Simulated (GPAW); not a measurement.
# Near-edge structure at the Se K edge of zinc-blende (ZnSe)₁₋ₓ(CdSe)ₓ at x = 0.875, part 2 of 3

What does the Se K edge look like in zinc-blende (ZnSe)₁₋ₓ(CdSe)ₓ at x = 0.875?

GPAW 26.7.0; X-ray absorption from dipole matrix elements to empty bands, plane-wave PAW revPBE.

So far. Step 3 (Ground state of the crystal): The mesh shows a gap of 0.79 eV. The excited electron is kept all the same, so that all members of the series, with or without a gap, are treated alike.

**5. Spectrum with XCH, Se atom 2**

The holes are 8.5 Å apart. In GPAW the data set carries the hole's charge, so charge=0 means a charged cell and charge=-1 a neutral one. The excited electron is kept in the cell, where it fills the lowest empty states and screens the hole. After the field has converged, empty bands are computed with the density fixed and the dipole matrix elements are summed.

The absorber has 2 Cd at 2.60 Å and 2 Cd at 2.61 Å (tetrahedral).

The input, xas.py:

```python
import numpy as np
from ase import Atoms
from ase.parallel import parprint, paropen
from gpaw import GPAW, PW, FermiDirac, Mixer, MixerDif, setup_paths
from gpaw.test import gen
setup_paths.insert(0, '.')
gen('Se', name='fch1s', xcname='revPBE', corehole=(1, 0, 1), write_xml=True)
from gpaw.mpi import world
world.barrier()

atoms = Atoms('CdSeCdSeCdSeCdSeCdSeZnSeCdSeCdSe',
    cell=[[0, 6.00225, 6.00225],
     [6.00225, 0, 6.00225],
     [6.00225, 6.00225, 0]],
    scaled_positions=[[0.0012055, 0.0011075, 0.0008183],
     [0.1249604, 0.1264309, 0.1277371],
     [0.998701, 0.0013139, 0.5042749],
     [0.1426692, 0.1200063, 0.6208133],
     [0.9976646, 0.5012676, 0.0012375],
     [0.1247428, 0.6249859, 0.1254647],
     [0.9988665, 0.4997034, 0.5017036],
     [0.1249078, 0.6250136, 0.6266556],
     [0.501267, 0.0016347, 0.0004658],
     [0.620928, 0.1196922, 0.1424438],
     [0.500139, 0.0003891, 0.4996907],
     [0.6193374, 0.1178663, 0.621066],
     [0.5011622, 0.4990925, 0.9989111],
     [0.6232205, 0.62536, 0.1270137],
     [0.5013853, 0.4969297, 0.5034619],
     [0.6190468, 0.6426911, 0.6195662]],
    pbc=True)
atoms.calc = calc = GPAW(legacy_gpaw=True, mode=PW(400, force_complex_dtype=True), xc='revPBE', setups={1: 'fch1s'},
    kpts={'size': (3, 3, 3), 'gamma': True}, occupations=FermiDirac(0.04),
    charge=-1, mixer=Mixer(0.1, 5, 50), maxiter=150,
    convergence={'density': 0.0001, 'eigenstates': 1e-6}, txt='scf.txt')
energy = atoms.get_potential_energy() + calc.get_reference_energy()
ef = calc.get_fermi_level()
out = dict(energy=energy, fermi=ef, forces=atoms.get_forces().tolist())
parprint(f'all-electron energy {energy:.4f} eV, Fermi level {ef:.4f} eV')
ev = np.array([[calc.get_eigenvalues(k, s) for k in range(len(calc.get_ibz_k_points()))] for s in range(calc.get_number_of_spins())])
out['homo'], out['lumo'], out['counts'] = ev[ev < ef].max(), ev[ev > ef].min(), sorted(set((ev < ef).sum((0, 2)).tolist()))
out['filled'] = (ev[:, 0] < ef).sum(1).tolist()

from ase.units import Ha
from gpaw.xas import dipole_matrix_elements
nb = int(calc.get_number_of_electrons() / 2) + 221
top, nb = nb, nb + 8 + nb // 12
nscf = calc.fixed_density(kpts={'size': (4, 4, 4), 'gamma': True}, nbands=nb,
    convergence={'bands': top, 'eigenstates': 5e-3}, maxiter=60, txt='nscf.txt')
cell = atoms.cell.array
ops = [cell.T @ U.T @ np.linalg.inv(cell.T) for U in nscf.wfs.kd.symmetry.op_scc]
filled = [72]  # bands filled in the ground state, by spin
E = np.arange(-6, 30, 0.1)
fwhm = np.interp(E, [4, 25], [2.33, 3.5])
Y, X, zero, highest = 0, 0, 1e9, 1e9
for spin in range(nscf.get_number_of_spins()):
    wfs = nscf.wfs
    mine = wfs.bd.get_slice()  # this rank's bands
    A = dipole_matrix_elements(wfs.setups[1])
    eps = np.zeros((wfs.kd.nibzkpts, nb))
    d = np.zeros((3, A.shape[1], wfs.kd.nibzkpts, nb), complex)
    for kpt in wfs.kpt_u:
        if kpt.s == spin and 1 in kpt.P_ani:
            eps[kpt.k, mine] = kpt.eps_n * Ha
            d[:, :, kpt.k, mine] = (kpt.weight * wfs.nspins / 2) ** 0.5 * np.inner(A, kpt.P_ani[1])
    world.sum(eps)
    world.sum(d)
    T = np.einsum('amkn,bmkn->abkn', d, d.conj()).real
    T = sum(np.einsum('ai,ijkn,bj->abkn', R, T, R) for R in ops) / len(ops)
    empty = np.ones_like(eps, bool) & (np.arange(nb) >= filled[spin])
    zero, highest = min(zero, eps[empty].min()), min(highest, eps[:, top - 1].min())
    lines = [(eps, T, empty)] if spin == 0 else lines + [(eps, T, empty)]
for eps, T, empty in lines:
    f = np.einsum('aakn->akn', T).reshape(3, -1)
    x = eps.ravel() - zero
    w = np.interp(x, E, fwhm) / 2.35482
    g = np.exp(-0.5 * ((E[:, None] - x) / w) ** 2) / (w * (2 * np.pi) ** 0.5)
    Y = Y + (f * empty.ravel()) @ g.T
    X = X + (f * ~empty.ravel()) @ g.T
out.update(E=E.round(2).tolist(), xas=Y.tolist(), xes=X.tolist(), zero=zero, valid=highest - zero, nk=len(eps), nb=nb)
for i in range(0, len(E), 10):
    parprint(f'{E[i]:7.2f}', *(f'{v:10.3e}' for v in Y[:, i]))
import json
with paropen('out.json', 'w') as f:
    json.dump(out, f)
```

Launch:

```bash
OMP_NUM_THREADS=1 mpirun -n 4 gpaw python xas.py
```

Numbers of over 12 decimals in the logs are rounded to 6 here.

The log of the run:

```text
Input parameters:
  charge: -1
  convergence: {density: 0.0001,
                eigenstates: 1e-06}
  kpts: {gamma: True,
         size: (3, 3, 3)}
  maxiter: 150
  mixer: {backend: pulay,
          beta: 0.1,
          method: separate,
          nmaxold: 5,
          weight: 50}
  mode: {ecut: 400.0,
         force_complex_dtype: True,
         name: pw}
  occupations: {fixmagmom: False,
                name: fermi-dirac,
                width: 0.04}
  setups: {1: fch1s}
  xc: revPBE

Initialize ...

[... PAW data sets ...]

Reference energy: -1630281.555977  # eV

Spin-paired calculation

[... convergence settings ...]
Symmetries present (total): 1
  [... symmetry matrices ...]

27 k-points: 3 x 3 x 3 Monkhorst-Pack grid
14 k-points in the irreducible part of the Brillouin zone
       k-points in crystal coordinates                weights
   0:     0.00000000    0.00000000    0.00000000          1/27
   1:     0.00000000    0.00000000    0.33333333          2/27
   2:     0.00000000    0.33333333   -0.33333333          2/27
   3:     0.00000000    0.33333333    0.00000000          2/27
   4:     0.00000000    0.33333333    0.33333333          2/27
   5:     0.33333333   -0.33333333   -0.33333333          2/27
   6:     0.33333333   -0.33333333    0.00000000          2/27
   7:     0.33333333   -0.33333333    0.33333333          2/27
   8:     0.33333333    0.00000000   -0.33333333          2/27
   9:     0.33333333    0.00000000    0.00000000          2/27
          ...
  13:     0.33333333    0.33333333    0.33333333          2/27

Wave functions: Plane wave expansion
  Cutoff energy: 400.000 eV
  Number of coefficients (min, max): 7799, 7873
  Pulay-stress correction: 0.000000 eV/Ang^3 (de/decut=0.000000)
  Using FFTW library
  Wavefunction extrapolation:
    Improved wavefunction reuse through dual PAW basis

Occupation numbers: Fermi-Dirac:
  width: 0.0400  # eV

Eigensolver
   Davidson(niter=2)

Densities:
  Coarse grid: 40*40*40 grid
  Fine grid: 80*80*80 grid
  Total Charge: 0.000000

Density mixing:
  Method: separate
  Backend: pulay
  Linear mixing parameter: 0.1
  old densities: 5
  Width of damping distribution: 1.1
  Damping of long wavelength oscillations: 50

[... Hamiltonian set-up ...]
Number of atoms: 16
Number of atomic orbitals: 104
Number of bands in calculation: 91
Number of valence electrons: 145
Bands to converge: occupied

... initialized

Initializing position-dependent things.

Density initialized from atomic densities
Creating initial wave functions:
  91 bands from LCAO basis set

                           Cd

                  Cd          Se
                    Cd             Cd
                     Se
                          Cd
                       Se

              Se            Se
                  Zn
                   Se
         Cd
                     Se

            Se

       Cd

Atomic positions and initial magnetic moments

Positions:
   0 Cd     0.011559    0.012147    0.013883    ( 0.0000,  0.0000,  0.0000)
   1 Se     1.525580    1.516754    1.508913    ( 0.0000,  0.0000,  0.0000)
   2 Cd     3.034670    9.021237    6.002339    ( 0.0000,  0.0000,  0.0000)
   3 Se     4.446584    4.582613    1.576644    ( 0.0000,  0.0000,  0.0000)
   4 Cd     3.016161    5.995660    8.996966    ( 0.0000,  0.0000,  0.0000)
   5 Se     4.504392    1.501808    4.500059    ( 0.0000,  0.0000,  0.0000)
   6 Cd     6.010695    9.006797    8.994791    ( 0.0000,  0.0000,  0.0000)
[...]
13 Se     4.515935    4.503093    7.494292    ( 0.0000,  0.0000,  0.0000)
  14 Cd     6.004600    6.031344    5.992136    ( 0.0000,  0.0000,  0.0000)
  15 Se     7.576384    7.434465    7.573266    ( 0.0000,  0.0000,  0.0000)

Unit cell:
           periodic     x           y           z      points  spacing
  1. axis:    yes    0.000000    6.002250    6.002250    40     0.1733
  2. axis:    yes    6.002250    0.000000    6.002250    40     0.1733
  3. axis:    yes    6.002250    6.002250    0.000000    40     0.1733

  Lengths:   8.488463   8.488463   8.488463
  Angles:   60.000000  60.000000  60.000000

Effective grid spacing dv^(1/3) = 0.1891

iter:   1   -53.840392
iter:   2   -51.926694   -1.51  -1.21
iter:   3   -49.160881   -1.10  -1.28
iter:   4   -49.127782   -2.72  -1.59
iter:   5   -49.186908c  -2.40  -1.61
iter:   6   -49.097496   -2.91  -2.14
iter:   7   -49.091666   -3.04  -2.33
iter:   8   -49.088524c  -4.27  -2.86
iter:   9   -49.088051c  -4.38  -3.03
iter:  10   -49.088239c  -5.00  -3.16
iter:  11   -49.088087c  -4.88  -3.28
iter:  12   -49.088112c  -5.78  -3.58
iter:  13   -49.088097c  -5.70  -3.68
iter:  14   -49.088110c  -6.75c -3.93
iter:  15   -49.088113c  -7.14c -4.13c

Converged after 15 iterations.

Dipole moment: (-28.193506, -23.803454, -27.311229) |e|*Ang

Energy contributions relative to reference atoms: (reference = -1630281.555977)

Kinetic:       +210.130197
Potential:     -191.414982
External:        +0.000000
XC:             -68.471174
Entropy (-ST):   -0.020821
Local:           +0.678257
SIC:             +0.000000
--------------------------
Free energy:    -49.098523
Extrapolated:   -49.088113

Showing only first 2 kpts
 Kpt  Band  Eigenvalues  Occupancy
  0    70      3.91113    2.00000
  0    71      3.91323    2.00000
  0    72      4.53615    2.00000
  0    73      6.13881    1.86861

  1    70      3.68699    2.00000
  1    71      3.71008    2.00000
  1    72      5.76007    1.99999
[...]
Fermi level: 6.24500

No gap
No difference between direct/indirect transitions

Forces in eV/Ang:
  0 Cd   -0.56942   -0.69163   -0.56671
  1 Se   -0.01567    0.04271   -0.02685
  2 Cd    0.66861    0.55941   -0.56308
  3 Se   -0.02274    0.02849    0.06742
  4 Cd    0.57105   -0.57428    0.56641
  5 Se    0.01718    0.06842    0.01820
  6 Cd    0.04690   -0.04576   -0.15380
[...]
13 Se    0.01842   -0.01993   -0.06526
 14 Cd    0.04885    0.14592    0.04868
 15 Se    0.02352   -0.02689    0.03754
Scalar-relativistic atomic revPBE calculation for Se (Selenium, Z=34)
Core hole in 1s state (1s occupation: 1.0)
600 radial gridpoints.
|------------------------------------------------|
|------------------------------------------------|
[... the atom generator's iteration count ...]

Energy contributions:
-------------------------
Kinetic:    +1995.481574
XC:           -77.482639
Potential:  -3880.559657
-------------------------
Total:      -1962.560722

state      eigenvalue         ekin         rmax
-----------------------------------------------
1s^1.0 :  -474.677942   596.411018        0.029
2s^2.0 :   -62.893961   119.786899        0.161
2p^6.0 :   -56.458666   117.817713        0.128
3s^2.0 :    -8.982518    28.659067        0.489
3p^6.0 :    -6.776275    26.373243        0.482
3d^10.0:    -2.886747    21.574641        0.430
4s^2.0 :    -1.097571     4.389186        1.424
4p^4.0 :    -0.642289     3.127028        1.630
-----------------------------------------------
(units: Bohr and Hartree)

Generating PAW setup
Kinetic energy of the core from tauc = 1996.649914
Cutoffs:
rc(s)=1.600
rc(p)=1.900
rc(d)=1.600
rc(vbar)=1.440
rc(comp)=1.600
rc(nct)=1.900

Kinetic energy of the core states: 1974.195091
Charge: 1.0
Core electrons: 27.0
Valence electrons: 6.0
Pseudo-core charge: 0.682407
Shape function alpha=3.906
Pseudo-electron charge 7.106942
state    eigenvalue         norm
--------------------------------
4s(2) :    -1.097571     1.139353
*s    :    -0.097571
4p(4) :    -0.642289     1.036457
*p    :     0.357711
*d    :     0.000000
--------------------------------

Diagonalizing with gridspacing h=0.050

state   all-electron     PAW
-------------------------------
4s:      -1.097571    -1.098211
4p:      -0.642289    -0.642865
*d:                   -0.134155
*f:                   -0.020051
-------------------------------
all-electron energy -1630330.6441 eV, Fermi level 6.2450 eV
[...]
27.00  7.844e-08  7.832e-08  7.830e-08
  28.00  8.292e-08  8.273e-08  8.283e-08
  29.00  9.046e-08  9.023e-08  9.041e-08
```

The job ended after 13 min (4 MPI ranks of Arm Neoverse V1, shared host; peak memory 1 GiB; 51 min of CPU time).

The Se K spectrum, Se atom 2, excited-electron core hole (neutral cell) (energy from the bottom of the conduction band, which holds the excited electron; intensity scaled to a mean of 1 over the first 20 eV):

```
E (eV)  intensity
  -2.0       0.00
  -1.4       0.00
  -0.8       0.02
  -0.2       0.06
   0.4       0.17
   1.0       0.38
   1.6       0.70
   2.2       1.05
   2.8       1.32
   3.4       1.45
   4.0       1.45
   4.6       1.43
   5.2       1.44
   5.8       1.50
   6.4       1.53
   7.0       1.48
   7.6       1.34
   8.2       1.17
   8.8       0.98
   9.4       0.79
  10.0       0.63
  10.6       0.53
  11.2       0.53
  11.8       0.62
  12.4       0.77
  13.0       0.93
  13.6       1.06
  14.2       1.14
  14.8       1.16
  15.4       1.13
  16.0       1.07
  16.6       1.00
  17.2       0.92
  17.8       0.86
  18.4       0.82
  19.0       0.82
  19.6       0.86
  20.2       0.91
  20.8       0.96
  21.4       1.00
  22.0       1.03
  22.6       1.07
  23.2       1.10
  23.8       1.12
  24.4       1.11
  25.0       1.07
  25.6       1.02
  26.2       0.98
  26.8       0.96
  27.4       0.97
  28.0       1.02
  28.6       1.07
  29.2       1.12
  29.8       1.16
```

Main maxima below 29 eV (height): 3.8 eV (1.46), 6.4 eV (1.53), 14.6 eV (1.16) and 23.8 eV (1.12). A K edge sees empty p states on the absorber.

The energy difference (zero at 12695 eV) isn't read as a photon energy: for so heavy an absorber the terms left out (the hole's spin, the functional's error) amount to tens of eV or more.

**6. Cell without a hole, the energy reference**

The absorbing element, whose data set is made anew, changes for the next run, so it gets a reference energy of its own.

The input, scf.py:

```python
import numpy as np
from ase import Atoms
from ase.parallel import parprint, paropen
from gpaw import GPAW, PW, FermiDirac, Mixer, MixerDif, setup_paths
from gpaw.test import gen
setup_paths.insert(0, '.')
gen('Zn', name='nch1s', xcname='revPBE', corehole=(1, 0, 0), write_xml=True)
from gpaw.mpi import world
world.barrier()

atoms = Atoms('CdSeCdSeCdSeCdSeCdSeZnSeCdSeCdSe',
    cell=[[0, 6.00225, 6.00225],
     [6.00225, 0, 6.00225],
     [6.00225, 6.00225, 0]],
    scaled_positions=[[0.0012055, 0.0011075, 0.0008183],
     [0.1249604, 0.1264309, 0.1277371],
     [0.998701, 0.0013139, 0.5042749],
     [0.1426692, 0.1200063, 0.6208133],
     [0.9976646, 0.5012676, 0.0012375],
     [0.1247428, 0.6249859, 0.1254647],
     [0.9988665, 0.4997034, 0.5017036],
     [0.1249078, 0.6250136, 0.6266556],
     [0.501267, 0.0016347, 0.0004658],
     [0.620928, 0.1196922, 0.1424438],
     [0.500139, 0.0003891, 0.4996907],
     [0.6193374, 0.1178663, 0.621066],
     [0.5011622, 0.4990925, 0.9989111],
     [0.6232205, 0.62536, 0.1270137],
     [0.5013853, 0.4969297, 0.5034619],
     [0.6190468, 0.6426911, 0.6195662]],
    pbc=True)
atoms.calc = calc = GPAW(legacy_gpaw=True, mode=PW(400, force_complex_dtype=True), xc='revPBE', setups={10: 'nch1s'},
    kpts={'size': (3, 3, 3), 'gamma': True}, occupations=FermiDirac(0.02),
    charge=0, mixer=Mixer(0.1, 5, 50), maxiter=150,
    convergence={'density': 0.0001, 'eigenstates': 1e-6}, txt='scf.txt')
energy = atoms.get_potential_energy() + calc.get_reference_energy()
ef = calc.get_fermi_level()
out = dict(energy=energy, fermi=ef, forces=atoms.get_forces().tolist())
parprint(f'all-electron energy {energy:.4f} eV, Fermi level {ef:.4f} eV')
ev = np.array([[calc.get_eigenvalues(k, s) for k in range(len(calc.get_ibz_k_points()))] for s in range(calc.get_number_of_spins())])
out['homo'], out['lumo'], out['counts'] = ev[ev < ef].max(), ev[ev > ef].min(), sorted(set((ev < ef).sum((0, 2)).tolist()))
out['filled'] = (ev[:, 0] < ef).sum(1).tolist()
import json
with paropen('out.json', 'w') as f:
    json.dump(out, f)
```

Launch:

```bash
OMP_NUM_THREADS=1 mpirun -n 4 gpaw python scf.py
```

The log of the run:

```text
Input parameters:
  convergence: {density: 0.0001,
                eigenstates: 1e-06}
  kpts: {gamma: True,
         size: (3, 3, 3)}
  maxiter: 150
  mixer: {backend: pulay,
          beta: 0.1,
          method: separate,
          nmaxold: 5,
          weight: 50}
  mode: {ecut: 400.0,
         force_complex_dtype: True,
         name: pw}
  occupations: {fixmagmom: False,
                name: fermi-dirac,
[...]
*s    :     0.783325
4p(0) :    -0.040034     1.006928
*p    :     0.959966
3d(10):    -0.370382     0.153288
*d    :     0.629618
--------------------------------

Diagonalizing with gridspacing h=0.050

state   all-electron     PAW
-------------------------------
4s:      -0.216675    -0.216841
4p:      -0.040034    -0.040055
3d:      -0.370382    -0.371054
*f:                    0.069890
-------------------------------
all-electron energy -1643025.5877 eV, Fermi level 4.3271 eV
[key lines of the parts left out:]
Converged after 16 iterations.
Dipole moment: (-27.523019, -23.083761, -26.633393) |e|*Ang
Free energy:    -39.901565
Fermi level: 4.32711
```

It took 1.8 min on 4 MPI ranks; peak memory 0.38 GiB.

Reference energy: -1643025.588 eV with the cores included.

(Part 2 of 3 ends here.)

[Banner, clock and machine lines of the logs are left out without a mark of their own.]

[Logs are printed without paths, hosts, clocks, repeated set-up lines and the standing remarks that a program may print on its own settings, such as how far it seeks lower states.]

[Hosts, paths, dates, database ids (printed as entryN), source tags and the programs' standing remarks are cut or masked in the printed files.]

[Lists of maxima count a maximum above −3 eV only where it reaches 4 % of the highest in the window and stands out from its surroundings by 2 % of it (1.5 % where it reaches 55 %); shoulders and weaker maxima are passed over, and of the rest the first, up to two pre-edge ones and the few strongest are named.]
